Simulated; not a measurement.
## Band gap of Ge5H2 (hydrogen-terminated (110) film, 5 layers) from density functionals to GW

What gap does each level of theory give for Ge5H2 (hydrogen-terminated (110) film, 5 layers), and in what time?

Calculated with an electronic-structure code; density functionals, hybrids and G0W0, plane waves, PAW.

This is a report of a sequence of runs, with most program output left out.

In doubt: masses and optical values from hybrid runs of this build are listed as unsure, which bears on the screening that GW takes from such a start.

### 1. Starting point

The cell holds 14 atoms: 10 Ge and 4 H. Its edges and angles: a = 4.001 Å, b = 5.658 Å, c = 44.200 Å, α = 90.0°, β = 90.0°, γ = 90.0°. It derives from Ge. Vacuum lies along c.

The structure was relaxed with PBEsol (ions only). The runs that relaxed it are not among those shown. The Coulomb interaction is cut off across the vacuum.

The logs state that the PAW files were generated under PBE.

### 2. PBEsol on the 6×4×1 mesh

Levels along a band path and on the mesh show where this functional puts the band edges.

This step: DFT, PBEsol, plane waves, PAW; PAW set soft_1.

input.yaml

```yaml
crystal:
  lattice:
    - [4.000810168, 0.0, 0.0]
    - [0.0, 5.658, 0.0]
    - [0.0, 0.0, 44.2]
  atoms:
    - { symbol: Ge, position: [0.0, 0.0029421802, 0.4100844888] }
    - { symbol: Ge, position: [0.0, 0.7500327669, 0.4547781632] }
    - { symbol: Ge, position: [0.5, 0.4999672331, 0.4547781632] }
    - { symbol: Ge, position: [0.5, 0.2470578198, 0.4100844888] }
    - { symbol: Ge, position: [0.0, -0.0002244837, 0.5] }
    - { symbol: Ge, position: [0.0, 0.7500327669, 0.5452218368] }
    - { symbol: Ge, position: [0.5, 0.4999672331, 0.5452218368] }
    - { symbol: Ge, position: [0.5, 0.2502244837, 0.5] }
    - { symbol: Ge, position: [0.0, 0.0029421802, 0.5899155112] }
    - { symbol: Ge, position: [0.5, 0.2470578198, 0.5899155112] }
    - { symbol: H, position: [0.0, 0.8436833107, 0.381492143] }
    - { symbol: H, position: [0.5, 0.4063166893, 0.381492143] }
    - { symbol: H, position: [0.0, 0.8436833107, 0.618507857] }
    - { symbol: H, position: [0.5, 0.4063166893, 0.618507857] }
  periodic: [true, true, false]
kpoints:
  mp_grid: { grid: [6, 4, 1] }
  band_path:
    path: [[0, 0, 0], [0.5, 0, 0], [0.5, 0.5, 0], [0, 0.5, 0], [0, 0, 0]]
    npoints: 10
hamiltonian:
  xc: pbesol
  pseudopotentials: { kind: paw, paw: { folder: soft_1 }, xc_functional: pbe }
scf:
  occupations: { method: fermi_dirac, width: 0.02 }
  n_extra_bands: 8
output:
  eigenvalues: true
  write_density: true
  write_potential: true
  elf: true
  volumetric_format: npy
```

Command:

```
dft run input.yaml --threads 3 --pin off --max-ram 92160MiB --backend cuda --events-out ev --progress --plain --runs-dir out --devices 1 --max-vram 13GiB
```

Wall time 14 s (1 × NVIDIA H100 80GB HBM3 (shared by 6 runs) with 3 threads of AMD EPYC 7R13 (Zen 3), shared host); peak memory 1.4 GiB.

This step gave:

```
filled bands                    : 72
gap                             : 0.6787 eV
valence top at                  : Γ
conduction bottom at            : Y
least direct gap                : 1.015 eV
cell height                     : 44.2 Å
thickness between outer atoms   : 10.48 Å
ionisation potential (top face) : 4.276 eV
electron affinity (top face)    : 3.597 eV
```

Over mesh and path the gap is 0.679 eV, from k = Γ to k = (0.000, 0.500, 0.000). The least direct gap found is 1.015 eV, at k = Γ. The program's warnings for this run: xc potential rough in thin density.

### 3. PBEsol+SOC on the 6×4×1 mesh

This run has two-component orbitals with spin-orbit coupling.

This step: DFT, PBEsol with spin-orbit coupling, plane waves, PAW; PAW set soft_1.

Changes to input.yaml since step 2:

```diff
@@ -24,10 +24,13 @@
   band_path:
-    path: [[0, 0, 0], [0.5, 0, 0], [0.5, 0.5, 0], [0, 0.5, 0], [0, 0, 0]]
-    npoints: 10
+    path: [[0.0, 0.0, 0.0], [0.5, 0.0, 0.0], [0.5, 0.5, 0.0], [0.0, 0.5, 0.0]]
+    npoints: 1
 hamiltonian:
   xc: pbesol
-  pseudopotentials: { kind: paw, paw: { folder: soft_1 }, xc_functional: pbe }
+  pseudopotentials: { kind: paw_fr, paw: { folder: soft_1 }, xc_functional: pbe }
 scf:
   occupations: { method: fermi_dirac, width: 0.02 }
-  n_extra_bands: 8
+  n_extra_bands: 16
+magnetization:
+  noncollinear: true
+  spin_orbit: true
 output:
```

It took 19 s on 1 × NVIDIA H100 80GB HBM3 (shared by 6 runs) with 3 threads; peak memory 2.7 GiB.

Numbers from this step:

| Item | Value |
| --- | --- |
| gap | 0.6667 eV |
| valence top at | Γ |
| conduction bottom at | Y |
| least direct gap | 1.003 eV |
| cell height | 44.2 Å |
| thickness between outer atoms | 10.48 Å |
| ionisation potential (top face) | 4.262 eV |
| electron affinity (top face) | 3.595 eV |

Over mesh and listed points the gap is 0.667 eV, from k = Γ to k = (0.000, 0.500, 0.000). The least direct gap found is 1.003 eV, at k = Γ. PBEsol+SOC against PBEsol: 0.667 − 0.679 = −0.012 eV, with the same mesh, set of files (read in its fully relativistic form for the spin-orbit run) and cutoff, and both edges at the same k points. The spin-orbit run sees mesh and listed points alone, so its gap is an upper bound: the coupling can move an edge off these points, and the change over the zone, its sign included where it is small, is not known. The program's warnings for this run: xc potential rough in thin density.

### 4. HSE06 on the 6×4×1 mesh

HSE06 mixes in a quarter of exact exchange at short range.

This step: DFT, HSE06, plane waves, PAW; PAW set soft_1.

Changes to input.yaml since step 3:

```diff
@@ -27,15 +27,8 @@
 hamiltonian:
-  xc: pbesol
-  pseudopotentials: { kind: paw_fr, paw: { folder: soft_1 }, xc_functional: pbe }
+  xc: hse06
+  pseudopotentials: { kind: paw, paw: { folder: soft_1 } }
 scf:
-  occupations: { method: fermi_dirac, width: 0.02 }
-  n_extra_bands: 16
-magnetization:
-  noncollinear: true
-  spin_orbit: true
+  occupations: { method: fixed }
+  n_extra_bands: 8
 output:
   eigenvalues: true
-  write_density: true
-  write_potential: true
-  elf: true
-  volumetric_format: npy
```

It took 2 min on 1 × NVIDIA H100 80GB HBM3 (shared by 6 runs) with 3 threads; peak memory 2.8 GiB; 2.8 min of CPU time.

Numbers from this step:

| Quantity | Value |
| --- | --- |
| gap | 1.403 eV |
| valence top at | Γ |
| conduction bottom at | Y |
| least direct gap | 1.642 eV |
| ionisation potential (top face) | 4.624 eV |
| electron affinity (top face) | 3.221 eV |
| exact-exchange fraction | 0.25 |

Over mesh and listed points the gap is 1.403 eV, from k = Γ to k = (0.000, 0.500, 0.000). The least direct gap found is 1.642 eV, at k = Γ. HSE06 against PBEsol: 1.403 − 0.679 = +0.724 eV, with the same mesh, files and cutoff, and both edges at the same k points. The program's warnings for this run: metallic iterate.

### 5. G0W0@PBEsol, 4×4×1 mesh, 1475 empty bands, screening to 75 eV, PAW set soft_1 files

G0W0 replaces the xc potential by a self-energy built once from the orbitals of the start. Levels are corrected in the window of bands that the input names, at points of the mesh.

This step: G0W0 on PBEsol, plane waves, PAW; PAW set soft_1.

Changes to input.yaml since step 4:

```diff
@@ -22,13 +22,14 @@
 kpoints:
-  mp_grid: { grid: [6, 4, 1] }
-  band_path:
-    path: [[0.0, 0.0, 0.0], [0.5, 0.0, 0.0], [0.5, 0.5, 0.0], [0.0, 0.5, 0.0]]
-    npoints: 1
+  mp_grid: { grid: [4, 4, 1] }
 hamiltonian:
-  xc: hse06
-  pseudopotentials: { kind: paw, paw: { folder: soft_1 } }
+  xc: pbesol
+  pseudopotentials: { kind: paw, paw: { folder: soft_1 }, xc_functional: pbe }
 scf:
   occupations: { method: fixed }
-  n_extra_bands: 8
-output:
-  eigenvalues: true
+  convergence: { dr2_threshold: 1.0e-10 }
+gw:
+  n_empty_bands: 1475
+  ecut_chi: 75.0
+  qp_bands: [v4, c4]
+  qp_kpoints: band_edges
+  screening: { model: contour_deformation }
```

Wall time 1.9 min (1 × NVIDIA H100 80GB HBM3 (shared by 6 runs) with 3 threads); peak memory 9.3 GiB.

This step gave:

```
bands summed                                    : 1547
plane waves in the screening matrix             : 1437
G0W0 gap over the corrected points              : 1.462 eV
k of the valence top                            : 0, 0, 0
k of the conduction bottom                      : 0, -0.5, 0
starting gap on the mesh                        : 0.6707 eV
Z at the valence top                            : 0.7416
Z at the conduction bottom                      : 0.7478
least direct G0W0 gap over the corrected points : 1.605 eV
```

Over 5 of 9 irreducible mesh points the G0W0 gap is 1.462 eV, from k = Γ to k = (0.000, -0.500, 0.000). The PBEsol gap of this run on the mesh is 0.671 eV. The two states that bound the G0W0 gap lie that far apart at the start, so the correction of the gap is 1.462 − 0.671 = +0.791 eV. The program's warnings for this run: eigensolver not converged.

### 6. G0W0@HSE06, 4×4×1 mesh, 685 empty bands, screening to 45 eV, PAW set soft_1 files

This step: G0W0 on HSE06, plane waves, PAW; PAW set soft_1.

Changes to input.yaml since step 5:

```diff
@@ -24,10 +24,9 @@
 hamiltonian:
-  xc: pbesol
-  pseudopotentials: { kind: paw, paw: { folder: soft_1 }, xc_functional: pbe }
+  xc: hse06
+  pseudopotentials: { kind: paw, paw: { folder: soft_1 } }
 scf:
   occupations: { method: fixed }
-  convergence: { dr2_threshold: 1.0e-10 }
 gw:
-  n_empty_bands: 1475
-  ecut_chi: 75.0
+  n_empty_bands: 685
+  ecut_chi: 45
   qp_bands: [v4, c4]
```

It took 8.9 min on 1 × NVIDIA H100 80GB HBM3 (shared by 6 runs) with 3 threads; peak memory 5.8 GiB.

Numbers from this step:

- bands summed: 757
- plane waves in the screening matrix: 683
- G0W0 gap over the corrected points: 1.843 eV
- k of the valence top: 0, 0, 0
- k of the conduction bottom: 0, 0, 0
- starting gap on the mesh: 1.432 eV
- Z at the valence top: 0.7831
- Z at the conduction bottom: 0.7858
- least direct G0W0 gap over the corrected points: 1.843 eV

Over 5 of 9 irreducible mesh points the G0W0 gap is 1.843 eV, direct, at k = Γ. The HSE06 gap of this run on the mesh is 1.432 eV. Other states bound it: the two that bound the G0W0 gap lie 1.678 eV apart in HSE06, so state for state the correction is 1.843 − 1.678 = +0.165 eV, while gap against gap it is 1.843 − 1.432 = +0.411 eV. G0W0@HSE06 against G0W0@PBEsol with 1547 bands: 1.843 − 1.462 = +0.381 eV. The runs also differ in empty bands (1475 and 685) and screening cutoff (eV) (75.0 and 45), and the conduction bottom lies at another k point, so how much of this comes from the start alone is not known.

### 7. The ladder

Each gap is the least one over the points named; times are wall times on shared hosts, not benchmarks. A G0W0 time includes the run's own self-consistent start. Runs with listed points see these and the mesh alone, so an edge that moves elsewhere is missed. Rows marked * are further runs, not shown as steps, whose inputs differ from the G0W0 step on the same start in the columns given; solver thresholds can differ too. Symmetry makes (0.000, 0.500, 0.000) and (0.000, -0.500, 0.000) one point.

```
       level   mesh       files, cutoff  bands summed, screening                          points  gap (eV)  valence top       conduction bottom  least direct gap (eV)     time
      PBEsol  6×4×1  soft_1 PAW, 420 eV                        -                   mesh and path     0.679            Γ   (0.000, 0.500, 0.000)                  1.015     14 s
  PBEsol+SOC  6×4×1  soft_1 PAW, 420 eV                        -          mesh and listed points     0.667            Γ   (0.000, 0.500, 0.000)                  1.003     19 s
       HSE06  6×4×1  soft_1 PAW, 420 eV                        -          mesh and listed points     1.403            Γ   (0.000, 0.500, 0.000)                  1.642    2 min
G0W0@PBEsol*  4×4×1  soft_1 PAW, 420 eV               668, 41 eV  5 of 9 irreducible mesh points     1.357            Γ  (0.000, -0.500, 0.000)                  1.413     80 s
 G0W0@PBEsol  4×4×1  soft_1 PAW, 420 eV              1547, 75 eV  5 of 9 irreducible mesh points     1.462            Γ  (0.000, -0.500, 0.000)                  1.605  1.9 min
  G0W0@HSE06  4×4×1  soft_1 PAW, 420 eV               757, 45 eV  5 of 9 irreducible mesh points     1.843            Γ                       Γ                  1.843  8.9 min
```

### 8. Outcome

- PBEsol, over mesh and path: 0.679 eV
- PBEsol+SOC, over mesh and listed points: 0.667 eV
- HSE06, over mesh and listed points: 1.403 eV
- G0W0@PBEsol (1547 bands, 4×4×1), over 5 of 9 irreducible mesh points: 1.462 eV
- G0W0@HSE06, over 5 of 9 irreducible mesh points: 1.843 eV
- known limits: finite bands, screening cutoff and k mesh; no spin-orbit coupling in G0W0

In words: The rows run from 0.667 eV (PBEsol+SOC) to 1.843 eV (G0W0@HSE06). They differ in mesh, bands and screening cutoff of G0W0 and the points over which the gap was sought as well as in level, so only pairs that share these are like for like. PBEsol+SOC against PBEsol: 0.667 − 0.679 = −0.012 eV, with the same mesh, set of files (read in its fully relativistic form for the spin-orbit run) and cutoff, and both edges at the same k points. The spin-orbit run sees mesh and listed points alone, so its gap is an upper bound: the coupling can move an edge off these points, and the change over the zone, its sign included where it is small, is not known. HSE06 against PBEsol: 1.403 − 0.679 = +0.724 eV, with the same mesh, files and cutoff, and both edges at the same k points. G0W0@PBEsol (1547 bands, 4×4×1) moves the gap of its own start on the mesh by 1.462 − 0.671 = +0.791 eV, between the same two levels. Both edges that PBEsol shows over mesh and path lie at k points where levels were corrected. Levels at other points were not corrected, so a lower G0W0 gap elsewhere in the zone is not ruled out. G0W0@HSE06 moves the gap of its own start on the mesh by 1.843 − 1.432 = +0.411 eV, with other states at the edges (they lie 1.678 eV apart at the start). Both edges that HSE06 shows over mesh and listed points lie at k points where levels were corrected. G0W0 has the conduction bottom at another k point than that. Levels at other points were not corrected, so a lower G0W0 gap elsewhere in the zone is not ruled out. What spin-orbit coupling does to the G0W0 levels was not computed, so no sum with the G0W0 gap is formed. For G0W0@PBEsol: from 668 bands and 41 eV to 1547 bands and 75 eV the gap moves by 1.462 − 1.357 = +0.105 eV; bands and screening cutoff rise together, so their parts are not told apart. Two runs can't test a law of convergence, so the limit is not known. The other G0W0 rows are shown at one basis each (757 bands), so their distance from the limit is not known here. For G0W0@PBEsol (1547 bands, 4×4×1): the program's warnings for this run: eigensolver not converged. The G0W0 runs are scalar-relativistic. No pair of G0W0 runs that differ in the mesh alone is shown (4×4×1 is a supercell whose nearest images lie 16 Å apart), so the error from the mesh is not known here. G0W0 is shown with one set of atomic data (soft_1 PAW), so the error from the files is not known here.

[Paths, hosts, dates, memory and timing lines, banners, echoed tables and standing remarks are left out of the program output.]

[Logs are printed without paths, hosts, clocks, repeated set-up lines and the standing remarks that a program may print on its own settings, such as how far it seeks lower states.]

[Runs of the session that timed out or met a known fault of the program may be left out.]

[Cells called generated may have been cut or substituted from an entry of the Crystallography Open Database or the Materials Project.]

[Hosts, paths, dates, database ids (printed as entryN), source tags and the programs' standing remarks are cut or masked in the printed files.]
